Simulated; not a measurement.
# Simulated STM of Pb(111)-(√3×√3)R30°-O, hcp site, part 3 of 4

What would an STM show on Pb(111)-(√3×√3)R30°-O, hcp site at several biases?

Plane-wave DFT, PBE, built-in PAW (the session's first sound run).

So far, work function, upper face (eV): step 2 (relaxation) 4.45.

## Step 3: Band densities for the images (continued)

Level of this step: plane-wave DFT, PBE, built-in PAW; Tersoff-Hamann images.

Band density in the ca plane at fractional y = 0.000, with atoms of Pb and O within 0.2 Å of it.

Values in Å⁻³, 9 rows by 16 columns, each cell a mean:
```
0.01 0.00 0.00 0.00 0.01 0.01 0.01 0.01 0.00 0.00 0.00 0.00 0.00 0.00 0.00 0.00
0.00 0.00 0.00 0.00 0.01 0.01 0.01 0.00 0.01 0.00 0.00 0.00 0.00 0.00 0.00 0.00
0.00 0.00 0.00 0.01 0.01 0.00 0.00 0.01 0.11 0.02 0.00 0.00 0.00 0.00 0.00 0.00
0.00 0.00 0.00 0.00 0.01 0.00 0.00 0.00 0.07 0.01 0.00 0.00 0.00 0.00 0.00 0.00
0.00 0.01 0.01 0.00 0.01 0.00 0.00 0.00 0.00 0.00 0.00 0.00 0.00 0.00 0.00 0.00
0.00 0.01 0.01 0.00 0.00 0.00 0.00 0.01 0.00 0.00 0.00 0.00 0.00 0.00 0.00 0.00
0.01 0.01 0.00 0.00 0.00 0.00 0.00 0.01 0.01 0.00 0.00 0.00 0.00 0.00 0.00 0.00
0.01 0.01 0.00 0.00 0.01 0.01 0.00 0.00 0.01 0.00 0.00 0.00 0.00 0.00 0.00 0.00
0.01 0.00 0.00 0.00 0.01 0.01 0.01 0.01 0.01 0.00 0.00 0.00 0.00 0.00 0.00 0.00
```
Columns run along c (16.0 Å, from fractional 0.37 to 0.98 of the cell), rows up along a (6.1 Å). Atoms in or near the plane, at fractional coordinates: Pb at (0.43, 0.33), Pb at (0.55, 0.67), Pb at (0.66, 0.01), O at (0.69, 0.67).

Band density in the ca plane at fractional y = 0.000, with atoms of Pb and O within 0.2 Å of it.

Values in Å⁻³, 9 rows by 16 columns, each cell a mean:
```
0.03 0.02 0.01 0.01 0.02 0.02 0.04 0.02 0.02 0.01 0.00 0.00 0.00 0.00 0.00 0.00
0.02 0.02 0.01 0.02 0.03 0.02 0.03 0.02 0.04 0.02 0.00 0.00 0.00 0.00 0.00 0.00
0.01 0.01 0.01 0.04 0.03 0.03 0.02 0.03 0.51 0.11 0.00 0.00 0.00 0.00 0.00 0.00
0.01 0.02 0.01 0.04 0.03 0.02 0.02 0.02 0.32 0.07 0.00 0.00 0.00 0.00 0.00 0.00
0.02 0.02 0.02 0.02 0.03 0.02 0.02 0.01 0.02 0.01 0.00 0.00 0.00 0.00 0.00 0.00
0.02 0.02 0.02 0.01 0.02 0.02 0.02 0.02 0.01 0.00 0.00 0.00 0.00 0.00 0.00 0.00
0.02 0.02 0.02 0.02 0.02 0.02 0.01 0.02 0.02 0.00 0.00 0.00 0.00 0.00 0.00 0.00
0.03 0.03 0.02 0.01 0.02 0.02 0.01 0.02 0.03 0.01 0.00 0.00 0.00 0.00 0.00 0.00
0.03 0.02 0.01 0.01 0.02 0.02 0.03 0.04 0.03 0.01 0.00 0.00 0.00 0.00 0.00 0.00
```
Columns run along c (16.0 Å, from fractional 0.37 to 0.98 of the cell), rows up along a (6.1 Å). Atoms in or near the plane, at fractional coordinates: Pb at (0.43, 0.33), Pb at (0.55, 0.67), Pb at (0.66, 0.01), O at (0.69, 0.67).

By hand: a state at energy E under a flat barrier decays with κ = 0.512 √(barrier in eV) Å⁻¹. For the window at +0.05 V the mean barrier is 4.45 − (+0.03) = 4.43 eV, so κ = 1.08 Å⁻¹ for states at the zone centre; the fit gives 1.24 Å⁻¹. It is larger, as for states with momentum along the surface, which decay faster.

Over the biases and setpoints the corrugation runs from 0.12 to 0.48 Å.

## Step 4: Another functional: hamiltonian.xc = "rpbe"

This step: plane-wave DFT, RPBE, built-in PAW; Tersoff-Hamann images, but for the change named below.

The geometry is kept and the functional is RPBE; other changes against the main runs: but for the change named below files.

Contents of input.yaml:

```yaml
crystal:
  lattice:
    - [6.0624871134, 0.0, 0.0]
    - [3.0312435567, 5.2502678503, 0.0]
    - [0.0, 0.0, 26.3420433246]
  atoms:
    - { symbol: Pb, position: [-1.7e-09, 0.0, 0.3226780814] }
    - { symbol: Pb, position: [0.333333335, 0.3333333317, 0.3226780814] }
    - { symbol: Pb, position: [0.6666666667, 0.6666666683, 0.3226780814] }
    - { symbol: Pb, position: [0.0, 0.6666666667, 0.431169431] }
    - { symbol: Pb, position: [0.3333333333, 0.0, 0.431169431] }
    - { symbol: Pb, position: [0.6666666667, 0.3333333333, 0.431169431] }
    - { symbol: Pb, position: [0.0, 0.3333333333, 0.5406861079] }
    - { symbol: Pb, position: [0.3333333333, 0.6666666667, 0.5406861079] }
    - { symbol: Pb, position: [0.6666666667, 0.0, 0.5476731789] }
    - { symbol: Pb, position: [0.0061307073, 0.0, 0.6553449441] }
    - { symbol: Pb, position: [0.327202626, 0.3394640406, 0.6553449441] }
    - { symbol: Pb, position: [0.6666666667, 0.6605359594, 0.6553449441] }
    - { symbol: O, position: [0.6666666667, 1.0, 0.6946818493] }
kpoints:
  mp_grid: { grid: [12, 12, 1] }
hamiltonian:
  xc: rpbe
scf:
  occupations: { method: fermi_dirac, width: 0.05 }
  convergence: { dr2_threshold: 1.0e-09 }
  n_extra_bands: 26
efield:
  axis: 3
  dipole_correction: true
  ramp_position: 0.97
  ramp_width: 0.06
output:
  band_densities: [{ e_range: [-0.4, 0] }, { e_range: [0, 0.4] }]
  write_potential: true
  write_density: true
  volumetric_format: npy
```

The run is started by

```bash
$ dft run input.yaml --threads 4 --pin off --max-ram 6144MiB --backend cpu --events-out ev --progress --plain --runs-dir out
```

Numbers of over 12 decimals in the logs are rounded to 6 here.

The log of the run:

```text
[...]
Crystal: 13 atoms, lattice volume = 838.459 Å³
Basis set: ecut = 420 eV, 16415 PW (Γ)
Bands: 113, of which v1, the nominal top of the filled ones, is band 87 counted from 1 (86 counted from 0)
Symmetry: 6 space group operations
[...]
k-points: 19 of 144 (time reversal used)
[...]
SCF iter   1: F=—  HF=-143627.108461 eV  |F-HF|=—  |Δ(HF+E_count)|=         —  Δρ=3.10e-3  dr2=2.40e0  ethr=1.77e-3  p=-0.073 e·Å  D=-1.58e-2 V/Å  ΔV_dip=0.42 eV  dr2_dipole=1.42e0  V_vac-E_F(+/−)=4.10/3.69 eV  ⟨swp⟩=6.9  Hψ=10084  notcnv=0  defer=121
[...]
SCF iter   9: F=-143627.039863 eV  HF=-143627.039863 eV  |F-HF|=3.49e-10  |Δ(HF+E_count)|=   2.59e-9  Δρ=2.06e-7  dr2=5.40e-10  ethr=1.00e-12  p=-0.123 e·Å  D=-2.66e-2 V/Å  ΔV_dip=0.70 eV  dr2_dipole=1.73e-11  V_vac-E_F(+/−)=4.29/3.59 eV  ⟨swp⟩=14.3  Hψ=11775  notcnv=0
SCF 1 converged in 9 iterations: F = -143627.039863 eV  dr2 = 5.40e-10
[...]
SCF converged after 9 iterations
Free energy (F): -143627.039863 eV
[...]
Internal energy: -143626.990064 eV  (E = F + TS)
E sigma→0 (E₀):  -143627.014963 eV
Entropy (-TS):   -0.049799 eV (-3.831 meV/atom)
Fermi energy:    2.691890 eV
Dipole field:    D = -0.026616 V/Å  (p = -0.123330 e·Å, saw-weighted, corrected)
Work function:   Φ+ = 4.2929 eV   Φ− = 3.5917 eV
[...]
--- Band table (eV; the first three rows and the last of 19) ---
  k-point 0: bands = [... 83 lower, 1.1772, 1.3414, 1.5244, 1.5244, 1.9147, 1.9147, 2.0375, 2.2652, ... 22 higher]
  k-point 1: bands = [... 83 lower, 1.2009, 1.2682, 1.3832, 1.6481, 1.8766, 2.1534, 2.4368, 2.7074, ... 22 higher]
  k-point 2: bands = [... 83 lower, 1.4829, 1.6005, 1.6499, 1.9423, 2.3774, 2.6204, 2.8156, 3.1292, ... 22 higher]
  k-point 18: bands = [... 83 lower, 1.5624, 1.9014, 2.4340, 2.4340, 2.5320, 3.0947, 3.0947, 3.3525, ... 22 higher]
--- Band densities, each state counted as filled ---
  window                                       electrons  max residual (eV)  cut levels
  e_range: [-0.4, 0]                            2.375000             3.4e-6           0
  e_range: [0, 0.4]                             2.541667             6.8e-5           0
```

Wall time 69 s (4 threads of Arm Neoverse V2, shared host); peak memory 3.2 GiB; 4.5 min of CPU time.

This step gave:

```
energy at zero smearing        : -143627.0150 eV
work function, upper face      : 4.293 eV
work function, lower face      : 3.592 eV
dipole along the normal        : -0.1233 e·Å
decay constant at -0.4 V       : 1.195 Å⁻¹
decay constant at +0.4 V       : 1.143 Å⁻¹
step between the vacuum levels : 0.7011 eV
```

Tip height over the top atom over a1 and a2. Constant current at the density 1.070e-05 e/Å^3, sample bias -0.4 V.

Values in Å, 12 rows by 16 columns, each cell a mean:
```
2.99 2.94 2.91 2.89 2.90 2.94 3.00 3.10 3.17 3.24 3.27 3.28 3.25 3.20 3.12 3.05
3.01 2.95 2.90 2.88 2.87 2.89 2.93 3.01 3.09 3.17 3.21 3.24 3.23 3.19 3.13 3.06
3.00 2.94 2.89 2.85 2.84 2.84 2.87 2.93 2.99 3.07 3.12 3.15 3.16 3.14 3.10 3.05
2.97 2.93 2.88 2.84 2.82 2.81 2.83 2.87 2.92 2.97 3.02 3.05 3.06 3.06 3.04 3.00
2.93 2.91 2.89 2.86 2.83 2.81 2.81 2.84 2.87 2.91 2.94 2.96 2.97 2.97 2.96 2.94
2.89 2.89 2.89 2.89 2.88 2.86 2.85 2.85 2.87 2.89 2.90 2.91 2.91 2.90 2.89 2.88
2.84 2.86 2.89 2.91 2.92 2.92 2.91 2.90 2.90 2.90 2.90 2.89 2.88 2.86 2.84 2.83
2.81 2.83 2.87 2.91 2.94 2.97 2.99 2.99 2.98 2.97 2.95 2.92 2.89 2.86 2.83 2.81
2.81 2.82 2.85 2.90 2.95 3.01 3.05 3.08 3.09 3.08 3.05 3.00 2.95 2.90 2.85 2.83
2.86 2.84 2.85 2.89 2.95 3.02 3.08 3.15 3.18 3.18 3.16 3.11 3.05 2.99 2.92 2.88
2.92 2.89 2.88 2.89 2.93 3.00 3.08 3.17 3.22 3.25 3.25 3.22 3.16 3.09 3.01 2.95
2.97 2.93 2.90 2.90 2.92 2.97 3.05 3.14 3.21 3.27 3.28 3.27 3.23 3.17 3.08 3.01
```
Columns: a1 from 0 to 0.978; rows upwards: a2 from 0 to 0.978.

Tip height over the top atom over a1 and a2. Constant current at the density 1.400e-05 e/Å^3, sample bias +0.4 V.

Values in Å, 12 rows by 16 columns, each cell a mean:
```
2.99 2.97 2.96 2.96 2.96 2.97 3.00 3.05 3.10 3.15 3.17 3.18 3.16 3.12 3.06 3.02
3.00 2.97 2.95 2.94 2.94 2.95 2.97 3.01 3.05 3.09 3.13 3.15 3.14 3.12 3.07 3.03
3.00 2.97 2.94 2.93 2.92 2.92 2.94 2.96 2.99 3.03 3.06 3.08 3.09 3.08 3.06 3.02
2.99 2.97 2.94 2.92 2.91 2.91 2.91 2.94 2.96 2.98 3.00 3.02 3.03 3.03 3.02 3.00
2.97 2.96 2.95 2.94 2.92 2.91 2.91 2.92 2.94 2.96 2.97 2.98 2.98 2.98 2.98 2.97
2.95 2.95 2.96 2.95 2.94 2.93 2.93 2.93 2.94 2.95 2.96 2.96 2.96 2.95 2.94 2.95
2.92 2.94 2.95 2.96 2.96 2.96 2.96 2.95 2.95 2.96 2.96 2.96 2.95 2.93 2.92 2.92
2.91 2.92 2.94 2.96 2.97 2.98 2.99 2.99 2.99 2.99 2.98 2.97 2.95 2.93 2.92 2.91
2.91 2.91 2.93 2.95 2.97 3.00 3.02 3.04 3.05 3.04 3.03 3.00 2.98 2.95 2.93 2.91
2.93 2.93 2.93 2.95 2.97 3.01 3.04 3.08 3.10 3.11 3.09 3.06 3.03 2.99 2.96 2.94
2.96 2.95 2.95 2.95 2.97 3.00 3.04 3.10 3.13 3.16 3.15 3.13 3.09 3.04 3.00 2.97
2.98 2.97 2.96 2.96 2.97 2.99 3.03 3.08 3.13 3.17 3.18 3.17 3.14 3.09 3.04 3.00
```
Columns: a1 from 0 to 0.978; rows upwards: a2 from 0 to 0.978.

The work function comes to 4.29 eV, -0.16 eV from the first level.

## Step 5: Another functional: hamiltonian.xc = "lda"

This step: plane-wave DFT, LDA, built-in PAW; Tersoff-Hamann images, but for the change named below.

The geometry is kept and the functional is LDA; other changes against the main runs: but for the change named below files.

Changes to input.yaml since step 4:

```diff
@@ -22,3 +22,3 @@
 hamiltonian:
-  xc: rpbe
+  xc: lda
 scf:
```

The log of the run:

```text
[...]
Crystal: 13 atoms, lattice volume = 838.459 Å³
Basis set: ecut = 420 eV, 16415 PW (Γ)
Bands: 113, of which v1, the nominal top of the filled ones, is band 87 counted from 1 (86 counted from 0)
Symmetry: 6 space group operations
[...]
k-points: 19 of 144 (time reversal used)
[...]
SCF iter   1: F=—  HF=-139780.254697 eV  |F-HF|=—  |Δ(HF+E_count)|=         —  Δρ=4.23e-3  dr2=2.32e0  ethr=1.77e-3  p=-0.073 e·Å  D=-1.58e-2 V/Å  ΔV_dip=0.42 eV  dr2_dipole=1.32e0  V_vac-E_F(+/−)=4.60/4.19 eV  ⟨swp⟩=7.2  Hψ=10059  notcnv=0  defer=122
[...]
SCF iter   9: F=-139780.162253 eV  HF=-139780.162253 eV  |F-HF|=2.91e-10  |Δ(HF+E_count)|=   2.42e-9  Δρ=1.58e-7  dr2=2.86e-10  ethr=1.00e-12  p=-0.132 e·Å  D=-2.84e-2 V/Å  ΔV_dip=0.75 eV  dr2_dipole=1.48e-11  V_vac-E_F(+/−)=4.81/4.06 eV  ⟨swp⟩=13.7  Hψ=11602  notcnv=0
SCF 1 converged in 9 iterations: F = -139780.162253 eV  dr2 = 2.86e-10
[...]
SCF converged after 9 iterations
Free energy (F): -139780.162253 eV
[...]
Internal energy: -139780.110197 eV  (E = F + TS)
E sigma→0 (E₀):  -139780.136225 eV
Entropy (-TS):   -0.052057 eV (-4.004 meV/atom)
Fermi energy:    2.189600 eV
Dipole field:    D = -0.028435 V/Å  (p = -0.131755 e·Å, saw-weighted, corrected)
Work function:   Φ+ = 4.8071 eV   Φ− = 4.0581 eV
[...]
--- Band table (eV; the first three rows and the last of 19) ---
  k-point 0: bands = [... 83 lower, 0.7025, 0.8520, 1.0425, 1.0425, 1.4257, 1.4257, 1.5461, 1.7704, ... 22 higher]
  k-point 1: bands = [... 83 lower, 0.7198, 0.7856, 0.8939, 1.1654, 1.3929, 1.6677, 1.9447, 2.2126, ... 22 higher]
  k-point 2: bands = [... 83 lower, 0.9914, 1.1115, 1.1683, 1.4645, 1.8930, 2.1363, 2.3236, 2.6317, ... 22 higher]
  k-point 18: bands = [... 83 lower, 1.0733, 1.4101, 1.9233, 1.9233, 2.0228, 2.5723, 2.5723, 2.8485, ... 22 higher]
--- Band densities, each state counted as filled ---
  window                                       electrons  max residual (eV)  cut levels
  e_range: [-0.4, 0]                            2.458333             3.3e-6           0
  e_range: [0, 0.4]                             2.513889             7.0e-5           0
```

Elapsed: 67 s, on 4 threads; peak memory 3.1 GiB; 4.4 min of CPU time.

This step gave:

* energy at zero smearing: -139780.1362 eV
* work function, upper face: 4.807 eV
* work function, lower face: 4.058 eV
* dipole along the normal: -0.1318 e·Å
* decay constant at -0.4 V: 1.262 Å⁻¹
* decay constant at +0.4 V: 1.216 Å⁻¹
* step between the vacuum levels: 0.7490 eV

Tip height over the top atom over a1 and a2. Constant current at the density 8.216e-06 e/Å^3, sample bias -0.4 V.

Ten even steps from '_' (2.80 Å) to '@' (3.28 Å):
```
==--::::::::::::--==++##%%@@@@@@@@@@%%##**++==
==--::::......::----++**##%%@@@@@@@@%%%%##**==
==--::::........::--==++**##%%@@@@@@%%%%##**++
==--::::..........::--==++**##%%%%%%%%####**++
==--::....______....::--==++**##########**++==
==--::....________....::--==++++********++++==
----::....__________....::--====++++++++++====
--::::....____________..::::----==========----
::::::....____________....::::----------------
::::::::......__________....::::::::::::::::::
....::::........______......::::::::::........
........::::::................::::............
____....::::::::::::::::::::::::........______
____....::::::--------::::::::::::....________
______....::--------====------::::::....______
________..::----====++++++====----::::..______
________..::----==++++******++++==--::::..____
________..::--==++++**######****++==--::::..__
....__....::::==++**####%%%%%%##****++==--::..
::........::::--++**##%%%%%%%%%%%%##**++==--::
::::......::::--==**##%%%%@@@@@@%%%%##**++----
--::::::..::::--==++**%%%%@@@@@@@@%%%%##++==--
----::::::::::::--++**##%%@@@@@@@@@@%%##**++==
```
Columns: a1 from 0 to 0.978; rows upwards: a2 from 0 to 0.978.

Tip height over the top atom over a1 and a2. Constant current at the density 1.027e-05 e/Å^3, sample bias +0.4 V.

Values in Å, 12 rows by 16 columns, each cell a mean:
```
2.99 2.97 2.96 2.96 2.97 2.98 3.00 3.05 3.09 3.13 3.16 3.16 3.14 3.10 3.05 3.01
3.00 2.97 2.96 2.95 2.95 2.96 2.98 3.01 3.04 3.08 3.11 3.13 3.12 3.10 3.06 3.02
3.00 2.97 2.95 2.94 2.93 2.94 2.95 2.97 2.99 3.02 3.05 3.07 3.08 3.07 3.05 3.02
2.99 2.97 2.95 2.94 2.92 2.92 2.93 2.94 2.96 2.98 3.00 3.01 3.02 3.02 3.02 3.00
2.98 2.97 2.96 2.95 2.93 2.92 2.92 2.93 2.95 2.96 2.97 2.98 2.98 2.98 2.98 2.98
2.96 2.96 2.96 2.96 2.95 2.94 2.94 2.94 2.95 2.96 2.96 2.97 2.96 2.96 2.95 2.95
2.94 2.95 2.96 2.96 2.97 2.96 2.96 2.96 2.96 2.97 2.97 2.96 2.95 2.94 2.93 2.93
2.92 2.93 2.94 2.96 2.97 2.98 2.99 2.99 2.99 2.99 2.98 2.97 2.96 2.94 2.93 2.92
2.92 2.92 2.94 2.95 2.97 3.00 3.01 3.03 3.04 3.04 3.02 3.00 2.98 2.96 2.94 2.93
2.94 2.94 2.94 2.95 2.98 3.00 3.03 3.07 3.09 3.09 3.08 3.06 3.02 2.99 2.96 2.95
2.96 2.96 2.95 2.96 2.98 3.00 3.04 3.08 3.12 3.14 3.14 3.12 3.08 3.04 3.00 2.97
2.98 2.97 2.96 2.97 2.97 2.99 3.02 3.07 3.11 3.15 3.16 3.15 3.12 3.08 3.03 3.00
```
Columns: a1 from 0 to 0.978; rows upwards: a2 from 0 to 0.978.

The work function comes to 4.81 eV, +0.36 eV from the first level.

## Step 6: A changed input

This step: plane-wave DFT, PBE, built-in PAW; Tersoff-Hamann images.

A run with a changed input: it repeats the earlier run that gave the images with kpoints.mp_grid.grid from [12, 12, 1] to [3, 3, 1]; its output block differs too.

Changes to input.yaml since step 5:

```diff
@@ -20,5 +20,5 @@
 kpoints:
-  mp_grid: { grid: [12, 12, 1] }
+  mp_grid: { grid: [3, 3, 1] }
 hamiltonian:
-  xc: lda
+  xc: pbe
 scf:
```

The log of the run:

```text
[...]
Crystal: 13 atoms, lattice volume = 838.459 Å³
Basis set: ecut = 420 eV, 16415 PW (Γ)
Bands: 113, of which v1, the nominal top of the filled ones, is band 87 counted from 1 (86 counted from 0)
Symmetry: 6 space group operations
[...]
k-points: 3 of 9 (time reversal used)
[...]
SCF iter   1: F=—  HF=-143442.471650 eV  |F-HF|=—  |Δ(HF+E_count)|=         —  Δρ=1.22e-3  dr2=2.82e-1  ethr=1.77e-3  p=-0.073 e·Å  D=-1.58e-2 V/Å  ΔV_dip=0.42 eV  dr2_dipole=1.48e-1  V_vac-E_F(+/−)=4.40/3.99 eV  ⟨swp⟩=7.0  Hψ=1578  notcnv=0  defer=19
[...]
SCF iter  10: F=-143442.464878 eV  HF=-143442.464878 eV  |F-HF|=2.91e-11  |Δ(HF+E_count)|=   2.36e-9  Δρ=1.70e-7  dr2=5.23e-10  ethr=1.00e-12  p=-0.108 e·Å  D=-2.32e-2 V/Å  ΔV_dip=0.61 eV  dr2_dipole=9.05e-12  V_vac-E_F(+/−)=4.51/3.90 eV  ⟨swp⟩=13.3  Hψ=1821  notcnv=0
SCF 1 converged in 10 iterations: F = -143442.464878 eV  dr2 = 5.23e-10
[...]
SCF converged after 10 iterations
Free energy (F): -143442.464878 eV
[...]
Internal energy: -143442.378253 eV  (E = F + TS)
E sigma→0 (E₀):  -143442.421566 eV
Entropy (-TS):   -0.086626 eV (-6.664 meV/atom)
Fermi energy:    2.404637 eV
Dipole field:    D = -0.023214 V/Å  (p = -0.107563 e·Å, saw-weighted, corrected)
Work function:   Φ+ = 4.5148 eV   Φ− = 3.9033 eV
[...]
--- Band table (eV) ---
  k-point 0: bands = [... 83 lower, 1.0356, 1.2151, 1.4513, 1.4513, 1.8376, 1.8376, 2.0003, 2.2142, ... 22 higher]
  k-point 1: bands = [... 83 lower, 1.7504, 1.8997, 2.0064, 2.4228, 3.4184, 3.4813, 3.6229, 3.8047, ... 22 higher]
  k-point 2: bands = [... 83 lower, 1.4506, 1.8284, 2.3554, 2.3554, 2.4409, 2.9315, 2.9315, 3.2429, ... 22 higher]
--- Band densities, each state counted as filled ---
  window                                       electrons  max residual (eV)  cut levels
  e_range: [-0.4, 0]                            2.444444             1.6e-6           0
  e_range: [0, 0.4]                             1.777778             2.1e-6           0
```

It took 10 s on 4 threads; peak memory 1.5 GiB; 40 s of CPU time.

```
                                    quantity  this run  earlier run  difference
              work function, upper face (eV)     4.515        4.451       0.064
              work function, lower face (eV)     3.903        3.740        0.16
               dipole along the normal (e·Å)   -0.1076      -0.1251       0.018
              decay constant at -0.4 V (Å⁻¹)     1.214        1.217     -0.0032
corrugation at -0.4 V, setpoint from 3 Å (Å)    0.3353       0.4835       -0.15
              decay constant at +0.4 V (Å⁻¹)     1.241        1.167       0.074
corrugation at +0.4 V, setpoint from 3 Å (Å)    0.7564       0.2659        0.49
```

What moves beyond 0.01 in its unit (for the dipole 0.5 % and 5e-5 e·Å, for corrugations under 0.1 Å a tenth of their size): corrugation at +0.4 V, setpoint from 3 Å (+0.49 Å), dipole along the normal (+0.0175 e·Å), work function, lower face (+0.164 eV), corrugation at -0.4 V, setpoint from 3 Å (-0.148 Å) and decay constant at +0.4 V (+0.0741 Å⁻¹), among others.

The change shows in the results, which are not taken further.

(Part 3 of 4 ends here.)

[Logs are printed without paths, hosts, clocks, repeated set-up lines and the standing remarks that a program may print on its own settings, such as how far it seeks lower states.]

[Hosts, paths, dates, database ids (printed as entryN), source tags and the programs' standing remarks are cut or masked in the printed files.]
